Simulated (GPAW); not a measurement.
Computed results, one entry a study.

```cif
data_mo2cso
_symmetry_space_group_name_H-M 'P 1'
_symmetry_Int_Tables_number 1
_cell_length_a 3.1500
_cell_length_b 3.1500
_cell_length_c 18.9645
_cell_angle_alpha 90.000
_cell_angle_beta 90.000
_cell_angle_gamma 120.000
_cell_volume 162.96
loop_
_atom_site_label
_atom_site_type_symbol
_atom_site_fract_x
_atom_site_fract_y
_atom_site_fract_z
_atom_site_occupancy
S1 S 0.33333 0.66667 0.36911 1
Mo2 Mo 0.66667 0.33333 0.45694 1
C3 C 0.00000 0.00000 0.51552 1
Mo4 Mo 0.33333 0.66667 0.57340 1
O5 O 0.66667 0.33333 0.63089 1
_calc_subject 'STM contrast on Mo2COS MXene monolayer'
_calc_method 'GPAW, PAW setups; slab in vacuum (and 1 further level or step)'
_calc_program 'GPAW 26.7.0'
_calc_settings_of_one_run 'mode pw, cutoff 500 eV, PBE, k mesh (12, 12), fermi-dirac smearing, smearing width 0.05 eV, nbands 160, dipole on, probe 4.8 Å, height 3.5 Å, vac 7 Å, STM (-0.5, 0.5) V'
_calc_cost '3 runs, 32 min in all on 1 thread of Arm Neoverse V1, shared host (the runs of this entry)'
_calc_notes 'This run has no spin polarisation, although Mo can carry a moment. The images are of Tersoff-Hamann type: an s-wave tip, no tip-sample forces, heights closer than in a microscope. The relaxation of atoms and cell ran in a fully periodic cell without the dipole layer, so the atoms of this polar layer felt a small spurious field. The layer’s cell and atoms come from the relaxation; spin-orbit coupling and temperature are left out.'
_calc_work_function_upper_and_lower_face '6.216 and 5.262 eV'
_calc_dipole_along_the_normal '-0.0451 e Å'
_calc_corrugation_at_minus_0p5_v '0.281 Å as printed, 0.093 Å or less without short-wave noise'
_calc_corrugation_at_0p5_v '0.292 Å as printed, 0.17 Å or less without short-wave noise'
```

[Logs are printed without paths, hosts, clocks, repeated set-up lines and the standing remarks that a program may print on its own settings, such as how far it seeks lower states.]

[Hosts, paths, dates, database ids (printed as entryN), source tags and the programs' standing remarks are cut or masked in the printed files.]
